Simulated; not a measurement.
**How fast states decay through Na2H2SeO**

A new crystal, Na2H2SeO: structure, gap and complex bands. It is built by putting Se for part of the O in the NaHO structure of space group Cmcm, with the volume rescaled by atomic radii. The parent structure comes from the Materials Project.

Program: an electronic-structure code. Level of theory: PBEsol DFT, plane waves, PAW files, in the first sound run; inputs show where later runs differ. Results are calculated unless marked as measured.

Report form: the programs' logs are mostly left out.

The structure was built from a prototype and need not be the compound's stable phase.

## 1. Set-up

Symmetry: Amm2, No. 38, orthorhombic system. The conventional cell has a = 3.529 Å, b = 3.546 Å, c = 11.476 Å, α = 90.00°, β = 90.00°, γ = 90.00°. Na has 1 O at 2.40 Å and 4 Se at 2.53 Å nearest. Nearest to Na lie 1 Se at 2.40 Å and 4 O at 2.53 Å. H has 1 O at 1.02 Å nearest. Nearest to H lie 1 Se at 1.02 Å. Nearest to Se lie 1 H at 1.02 Å and 5 Na at 2.40 to 2.53 Å. O has 1 H at 1.02 Å and 5 Na at 2.40 to 2.53 Å nearest. It derives from NaHO. Se for part of the O in the NaHO structure of space group Cmcm. Farther neighbours and most contacts between anions are not listed.

## 2. Cell and atoms at rest

The substituted atoms don't fit the parent's cell, so cell and atoms relax together. A small smearing keeps the run stable in case the gap closes on the way.

Contents of input.yaml:

```yaml
crystal:
  lattice:
    - [1.7728482099, -5.7378673144, 0.0]
    - [1.7728482099, 5.7378673144, 0.0]
    - [0.0, 0.0, 3.5294417025]
  atoms:
    - { symbol: Na, position: [0.339311, 0.660689, 0.75] }
    - { symbol: Na, position: [0.660689, 0.339311, 0.25] }
    - { symbol: H, position: [0.04195634, 0.95804366, 0.75] }
    - { symbol: H, position: [0.95804366, 0.04195634, 0.25] }
    - { symbol: Se, position: [0.86952565, 0.13047435, 0.25] }
    - { symbol: O, position: [0.13047435, 0.86952565, 0.75] }
kpoints:
  mp_grid: { grid: [6, 6, 6] }
scf:
  occupations: { method: gaussian, width: 0.03 }
hamiltonian:
  xc: pbesol
output:
  forces: true
  stress: true
relax:
  f_tol: 0.02
  max_steps: 60
  cell: {}
```

Command:

```sh
> dft run input.yaml --threads 2 --pin off --max-ram 4096MiB --backend cpu --events-out ev --progress --plain --runs-dir out
```

Elapsed: 82 s, on 2 threads of Arm Neoverse V1, shared host; peak memory 0.45 GiB; 2.7 min of CPU time.

Relaxation path:

| step | energy less that of the first step (eV) | largest force component (eV/Å) | pressure (GPa) | volume (Å³) |
| --- | --- | --- | --- | --- |
| 1 | 0.0000 | 31.0187 | 35.79 | 71.81 |
| 2 | -4.9795 | 7.4530 | 11.61 | 80.54 |
| 3 | -5.7139 | 3.2584 | 4.15 | 88.79 |
| 4 | -5.9681 | 1.0142 | 1.34 | 89.32 |
| 5 | -5.9907 | 0.2754 | -0.02 | 91.12 |
| 6 | -6.0143 | 0.1176 | 0.21 | 89.19 |
| 7 | -6.0144 | 0.0408 | 0.07 | 89.51 |
| 8 | -6.0145 | 0.0099 | 0.02 | 89.52 |
| 9* | -6.0922 | 0.0230 | 1.02 | 89.52 |
| 10 | -6.0992 | 0.0156 | 0.28 | 91.97 |
| 11 | -6.0989 | 0.0049 | 0.02 | 92.97 |
| 12 | -6.0988 | 0.0153 | 0.01 | 93.04 |
| 13* | -6.1043 | 0.0135 | 0.02 | 93.04 |

Relaxation steps marked * repeat the geometry before them on a plane-wave basis chosen anew for their cell, so energy and pressure can jump there.

The run keeps the 4 symmetry operations that it works with, so distortions that break them were not tested.

| conventional cell, symmetrised | before | after | change |
| --- | --- | --- | --- |
| a (Å) | 3.529 | 3.904 | +10.6 % |
| b (Å) | 3.546 | 3.946 | +11.3 % |
| c (Å) | 11.476 | 12.081 | +5.3 % |
| volume (Å³/atom) | 11.97 | 15.51 | +29.6 % |

The atoms that moved most (Å, as changes of fractional coordinates times the final cell):

| atom | dx | dy | dz | length |
| --- | --- | --- | --- | --- |
| H4 | 0.000 | -0.501 | 0.000 | 0.501 |
| Na2 | 0.000 | 0.435 | 0.000 | 0.435 |
| Na1 | 0.000 | 0.297 | 0.000 | 0.297 |
| H3 | 0.000 | -0.116 | 0.000 | 0.116 |
| Se5 | 0.000 | -0.093 | 0.000 | 0.093 |
| O6 | 0.000 | -0.022 | 0.000 | 0.022 |

The relaxed structure:

```xyz
6
Lattice="1.9728 -6.0406 0.0000 1.9728 6.0406 0.0000 0.0000 0.0000 3.9037" Properties=species:S:1:pos:R:3 pbc="T T T"
Na    1.9728    2.2384    2.9278
Na    1.9728   -1.5063    0.9759
H     1.9728    5.4174    2.9278
H     1.9728   -6.0345    0.9759
Se    1.9728   -4.5570    0.9759
O     1.9728    4.4421    2.9278
```

Numbers from this step:

```yaml
free_energy: -8970.7023 eV
fermi_energy: 3.970 eV
pressure: 0.02314 GPa
```

The largest force component on a free atom ends at 0.013 eV/Å.

## 3. Band edges

The energy window and the wavevectors of the next steps follow from the band edges, so these are searched first, off the mesh as well.

Contents of input.yaml:

```yaml
crystal:
  lattice:
    - [1.9727567166, -6.0405677827, 0.0]
    - [1.9727567166, 6.0405677827, 0.0]
    - [0.0, 0.0, 3.9036922189]
  atoms:
    - { symbol: Na, position: [0.3147199091, 0.6852800909, 0.75] }
    - { symbol: Na, position: [0.6246800906, 0.3753199094, 0.25] }
    - { symbol: H, position: [0.0515842061, 0.9484157939, 0.75] }
    - { symbol: H, position: [0.9995001503, 0.0004998497, 0.25] }
    - { symbol: Se, position: [0.8772013313, 0.1227986687, 0.25] }
    - { symbol: O, position: [0.1323143127, 0.8676856873, 0.75] }
kpoints:
  mp_grid: { grid: [8, 8, 6] }
  band_path: { path: [VBM, CBM], npoints: 30 }
scf:
  occupations: { method: fixed }
hamiltonian:
  xc: pbesol
output:
  eigenvalues: true
  write_potential: true
  write_density: true
  volumetric_format: npy
  elf: true
```

Wall time 54 s (2 threads); peak memory 0.44 GiB.

This step gave:

```
free energy         : -8970.7029 eV
Fermi energy        : 3.220 eV
gap on the k-mesh   : 1.498 eV
gap on path         : 1.496 eV, by band count; negative where bands overlap
direct gap on path  : 1.631 eV
edge places on path : 0, 0.7382 1/A along the path
```

The electronic bands at the labelled points (eV, zero at the Fermi level (highest filled level under fixed occupations); v1 is the highest filled band, c1 the lowest empty one):

| point | v4 | v3 | v2 | v1 | c1 | c2 | c3 | c4 |
| --- | --- | --- | --- | --- | --- | --- | --- | --- |
| VBM | -2.76 | -2.08 | -1.54 | 0.00 | 3.29 | 4.21 | 5.74 | 6.96 |
| halfway | -1.99 | -1.58 | -1.51 | -0.07 | 2.24 | 4.40 | 5.80 | 7.42 |
| CBM | -1.61 | -1.51 | -0.33 | -0.13 | 1.50 | 3.69 | 6.21 | 7.36 |

Valence density in the ab plane of the cell as run, not the conventional one, at fractional z = 0.250, with atoms of Na and H and Se within 0.2 Å of it. It is the smooth field of the valence electrons, not physical close to the nuclei.

Ten steps, logarithmic in the rise over the least value, from '0' (0 e/Å³) to '9' (31 e/Å³), each cell a mean:
```
200000000012344223
000000000012222221
000000000011111110
000000000011100000
000000000000000000
000000000000000000
000000000000000000
000000000000022100
000000000001454100
011100000026773000
112100000268851000
222100001588610011
432100002676200124
632100013541001257
521100012100013798
321000000000126997
321000000000248974
320000000001357633
```
Columns run along a (6.4 Å), rows up along b (6.4 Å). Atoms in or near the plane, at fractional coordinates: Na at (0.62, 0.38), H at (0.00, 0.00), Se at (0.88, 0.12).

Electrostatic potential energy in the ab plane of the cell as run, not the conventional one, at fractional z = 0.250, with atoms of Na and H and Se within 0.2 Å of it. With pseudopotentials it is smooth inside the atoms' cores, unlike the true potential.

Ten even steps from '_' (-44 eV) to '@' (8 eV), each cell a mean:
```
==%%@@@@@@@@@@@@@@@@@@##++++++**++..
%%@@@@@@@@@@@@@@@@@@@@##++**##%%****
@@@@@@@@@@@@@@@@@@@@@@%%%%%%@@%%%%@@
@@@@@@@@@@@@@@@@@@@@@@@@@@@@@@@@@@@@
@@@@@@@@@@@@@@@@@@@@@@@@@@@@@@@@@@@@
@@@@@@@@@@@@@@@@@@@@@@@@@@@@@@@@@@@@
@@@@@@@@@@@@@@@@@@@@@@@@@@%%%%%%%%@@
@@@@@@@@@@@@@@@@@@@@@@@@%%##**%%%%@@
@@@@@@@@@@@@@@@@@@@@@@##==::++%%@@@@
@@@@@@@@@@@@@@@@@@@@##::____**%%@@@@
%%%%%%@@@@@@@@@@@@##::____--%%@@@@@@
**++**%%@@@@@@@@%%--____::##@@@@%%##
++++**@@@@@@@@%%**____::##%%@@%%**++
**++##@@@@@@@@%%++::++##%%@@%%****##
++**%%@@@@@@%%%%####%%@@@@%%****####
++##%%@@@@@@%%%%%%%%@@@@%%****####**
==--##@@@@@@@@@@@@@@@@@@##++####**++
__++@@@@@@@@@@@@@@@@@@%%++**##**++--
```
Columns run along a (6.4 Å; values clipped at the 3rd and 97th percentile), rows up along b (6.4 Å). Atoms in or near the plane, at fractional coordinates: Na at (0.62, 0.38), H at (0.00, 0.00), Se at (0.88, 0.12).

ELF in the ab plane of the cell as run, not the conventional one, at fractional z = 0.250, with atoms of Na and H and Se within 0.2 Å of it. It is the smooth field of the valence electrons, not physical close to the nuclei.

Ten even steps from '_' (0.01) to '@' (0.99), each cell a mean:
```
@@**..__________..++##%%%%##**##@@@@
++..____________--##%%%%%%##**%%@@@@
..____________..++##%%%%##**##%%%%++
______________::++######++++**++--__
______________::==++++==----::______
______________..::----::..__________
______......____......______....____
__..::----::..__________..--==--____
..==******==..________::++**++::____
++##%%%%##==::______--++==++==____::
##%%%%%%**==..____--++----++..__::++
%%%%%%##++--..__::++----++::__::++##
######**==::____==++==++--__::++####
********++..__::++**++::__::++##**++
++######==____::==--..__::++##++::::
##%%@@##..____....____::++##++::..==
@@@@@@==____________::++####--..--##
@@@@++..__________::++##%%**====##@@
```
Columns run along a (6.4 Å), rows up along b (6.4 Å). Atoms in or near the plane, at fractional coordinates: Na at (0.62, 0.38), H at (0.00, 0.00), Se at (0.88, 0.12).

The searched edges give 1.50 eV, against 1.50 eV on the mesh.

## 4. Decaying states in the gap, plane (001)

This step: PBEsol DFT, plane waves, PAW files; complex bands by layer matching along the plane's normal.

The same crystal is laid in a cell whose first two vectors span the (001) plane (indices of the standard conventional cell, whose axes can be ordered otherwise than in the bulk input). At fixed energy and wavevector in the plane the solver finds all kz, real and complex. A few wavevectors are listed, (0, 0), (0, 0.4635) and (0.5, 0) in units of the plane's reciprocal vectors; the slowest state needn't be among them.

Contents of input.yaml:

```yaml
crystal:
  lattice:
    - [3.903692219, 0.0, 0.0]
    - [0.0, 3.945513433, 0.0]
    - [0.0, 1.972756717, 6.040567783]
  atoms:
    - { symbol: Na, position: [0.75, 0.3147199091, 0.3705601818] }
    - { symbol: Na, position: [0.25, 0.6246800906, 0.7506398188] }
    - { symbol: H, position: [0.75, 0.0515842061, 0.8968315878] }
    - { symbol: H, position: [0.25, 0.9995001503, 0.0009996994] }
    - { symbol: Se, position: [0.25, 0.8772013313, 0.2455973374] }
    - { symbol: O, position: [0.75, 0.1323143127, 0.7353713746] }
kpoints:
  mp_grid: { grid: [6, 6, 6] }
scf:
  occupations: { method: fixed }
hamiltonian:
  xc: pbesol
output:
  eigenvalues: true
  transmission:
    leads: [[0, 0]]
    kpoints: [[0.0, 0.0], [0.0, 0.4635], [0.5, 0.0]]
    e_range: [-1.0, 2.5]
    de: 0.07
```

Run time: 21 s. Hardware: 2 threads; peak memory 0.43 GiB.

This step gave:

```yaml
free_energy: -8970.7025 eV
level_to_which_the_leads_are_filled: 0.7488 eV from the Fermi level
decay_constant_at_the_filling_level_zone_centre: 0.2587 Å⁻¹
decay_constant_at_the_filling_level_slowest_listed_point: 0.2587 Å⁻¹
```

K parallel (0, 0); values up to 1.5 1/Å, a degenerate pair printed once or twice; energies at which all values exceed this have no row. Table of Im kz of the slowest decaying states by energy, zero at the highest filled level on the SCF mesh:

| energy (eV) | decay 1 (Å⁻¹) | decay 2 (Å⁻¹) | decay 3 (Å⁻¹) | decay 4 (Å⁻¹) |
| --- | --- | --- | --- | --- |
| -1.00 | 0.406 | 0.498 | 0.515 | 0.996 |
| -0.86 | 0.401 | 0.493 | 0.507 | 0.986 |
| -0.65 | 0.391 | 0.460 | 0.460 | 0.971 |
| -0.44 | 0.331 | 0.379 | 0.380 | 0.956 |
| -0.30 | 0.256 | 0.369 | 0.945 | 1.13 |
| -0.16 | 0.333 | 0.359 | 0.934 | 1.12 |
| -0.02 | 0.320 | 0.348 | 0.460 | 0.923 |
| 0.05 | 0.342 | 0.384 | 0.501 | 0.917 |
| 0.26 | 0.321 | 0.498 | 0.586 | 0.899 |
| 0.40 | 0.306 | 0.546 | 0.625 | 0.887 |
| 0.54 | 0.288 | 0.583 | 0.657 | 0.875 |
| 0.75 | 0.259 | 0.626 | 0.695 | 0.856 |
| 0.96 | 0.223 | 0.658 | 0.725 | 0.835 |
| 1.10 | 0.193 | 0.676 | 0.741 | 0.822 |
| 1.24 | 0.157 | 0.691 | 0.755 | 0.807 |
| 1.45 | 0.0682 | 0.710 | 0.773 | 0.785 |
| 1.66 | 0.726 | 0.761 | 0.788 | 0.935 |
| 1.80 | 0.734 | 0.744 | 0.796 | 0.918 |
| 1.94 | 0.726 | 0.741 | 0.803 | 0.901 |
| 2.15 | 0.698 | 0.750 | 0.811 | 0.874 |
| 2.36 | 0.668 | 0.757 | 0.818 | 0.845 |
| 2.50 | 0.645 | 0.761 | 0.822 | 0.825 |

K parallel (0, 0.4635); values up to 1.5 1/Å, a degenerate pair printed once or twice; energies at which all values exceed this have no row. Table of Im kz of the slowest decaying states by energy, zero at the highest filled level on the SCF mesh:

| energy (eV) | decay 1 (Å⁻¹) | decay 2 (Å⁻¹) | decay 3 (Å⁻¹) | decay 4 (Å⁻¹) |
| --- | --- | --- | --- | --- |
| -1.00 | 0.476 | 0.478 | 0.888 | 1.20 |
| -0.86 | 0.490 | 0.490 | 0.893 | 1.19 |
| -0.65 | 0.504 | 0.508 | 0.877 | 1.17 |
| -0.44 | 0.514 | 0.522 | 0.833 | 1.15 |
| -0.30 | 0.520 | 0.530 | 0.779 | 1.14 |
| -0.16 | 0.524 | 0.537 | 0.682 | 1.13 |
| -0.02 | 0.319 | 0.528 | 0.543 | 1.12 |
| 0.05 | 0.508 | 0.529 | 0.545 | 1.11 |
| 0.26 | 0.532 | 0.552 | 0.779 | 1.09 |
| 0.40 | 0.532 | 0.555 | 0.851 | 1.08 |
| 0.54 | 0.532 | 0.558 | 0.900 | 1.06 |
| 0.75 | 0.531 | 0.561 | 0.952 | 1.04 |
| 0.96 | 0.528 | 0.563 | 0.988 | 1.02 |
| 1.10 | 0.525 | 0.563 | 1.00 | 1.01 |
| 1.24 | 0.522 | 0.564 | 0.989 | 1.02 |
| 1.45 | 0.516 | 0.565 | 0.963 | 1.03 |
| 1.66 | 0.509 | 0.567 | 0.935 | 0.999 |
| 1.80 | 0.504 | 0.569 | 0.915 | 0.977 |
| 1.94 | 0.498 | 0.573 | 0.892 | 0.953 |
| 2.15 | 0.490 | 0.585 | 0.853 | 0.911 |
| 2.36 | 0.483 | 0.613 | 0.803 | 0.852 |
| 2.50 | 0.481 | 0.668 | 0.757 | 0.782 |

K parallel (0.5, 0); values up to 1.5 1/Å, a degenerate pair printed once or twice; energies at which all values exceed this have no row. Im kz of the slowest decaying states against energy, zero at the highest filled level on the SCF mesh:

| energy (eV) | decay 1 (Å⁻¹) | decay 2 (Å⁻¹) | decay 3 (Å⁻¹) | decay 4 (Å⁻¹) |
| --- | --- | --- | --- | --- |
| -1.00 | 0.339 | 0.448 | 1.21 | 1.24 |
| -0.86 | 0.359 | 0.457 | 1.16 | 1.27 |
| -0.65 | 0.385 | 0.467 | 1.09 | 1.30 |
| -0.44 | 0.406 | 0.475 | 0.987 | 1.28 |
| -0.30 | 0.418 | 0.478 | 0.882 | 1.26 |
| -0.16 | 0.429 | 0.480 | 0.654 | 1.25 |
| -0.02 | 0.439 | 0.482 | 0.723 | 1.24 |
| 0.05 | 0.443 | 0.482 | 0.814 | 1.23 |
| 0.26 | 0.456 | 0.481 | 0.934 | 1.21 |
| 0.40 | 0.463 | 0.480 | 0.973 | 1.19 |
| 0.54 | 0.469 | 0.477 | 1.000 | 1.17 |
| 0.75 | 0.472 | 0.477 | 1.03 | 1.15 |
| 0.96 | 0.465 | 0.485 | 1.04 | 1.12 |
| 1.10 | 0.459 | 0.489 | 1.05 | 1.11 |
| 1.24 | 0.452 | 0.493 | 1.05 | 1.09 |
| 1.45 | 0.440 | 0.498 | 1.05 | 1.06 |
| 1.66 | 0.425 | 0.503 | 1.03 | 1.05 |
| 1.80 | 0.415 | 0.506 | 1.00 | 1.05 |
| 1.94 | 0.403 | 0.509 | 0.981 | 1.05 |
| 2.15 | 0.382 | 0.515 | 0.943 | 1.05 |
| 2.36 | 0.359 | 0.523 | 0.899 | 1.04 |
| 2.50 | 0.341 | 0.530 | 0.865 | 1.03 |

At the listed wavevectors the last open channel is at -0.16 eV and the next at +1.52 eV on the grid. At +0.75 eV, the grid energy nearest the filling level (the middle of the gap on the SCF mesh), the slowest state at the listed wavevectors decays with κ = 0.259 Å⁻¹, its amplitude falling by e over 3.9 Å. Through 1 nm of this crystal that state's transmission falls by exp(−2 × 0.259 Å⁻¹ × 10 Å) = 0.0057.

## 5. Decay over the two-dimensional zone

The listed points could miss the slowest state, so one energy near mid-gap is solved on a mesh of 8×10.

input.yaml, as its differences from that of step 4:

```diff
@@ -20,6 +20,2 @@
   eigenvalues: true
-  transmission:
-    leads: [[0, 0]]
-    kpoints: [[0.0, 0.0], [0.0, 0.4635], [0.5, 0.0]]
-    e_range: [-1.0, 2.5]
-    de: 0.07
+  transmission: { leads: [[0, 0]], kmesh: [8, 10], e_range: [0.75, 0.76], de: 0.05 }
```

Elapsed: 23 s, on 2 threads; peak memory 0.46 GiB.

Numbers from this step:

| Item | Value |
| --- | --- |
| least decay constant on the mesh | 0.2587 Å⁻¹ |

Slowest decay constant (1/Å; 0 where a channel is open) over k1 and k2. At 0.7500 eV from the Fermi level.

Ten even steps from '0' (0.259) to '9' (0.758):
```
56684866
45673765
45562655
44540454
44430344
44540454
45562655
45673765
56684866
56695966
```
Columns: k1 (b1) from -0.5 to 0.375; rows upwards: k2 (b2) from -0.5 to 0.4.

The least value on the mesh is 0.259 Å⁻¹ at +0.75 eV. At that energy the listed points give about 0.259 Å⁻¹ by interpolation, so the mesh holds no clearly slower state.

[end of part 1 of 2]

[Logs are printed without paths, hosts, clocks, repeated set-up lines and the standing remarks that a program may print on its own settings, such as how far it seeks lower states.]

[Hosts, paths, dates, database ids (printed as entryN), source tags and the programs' standing remarks are cut or masked in the printed files.]

[New means built here by substitution; the compound itself may be known and measured.]
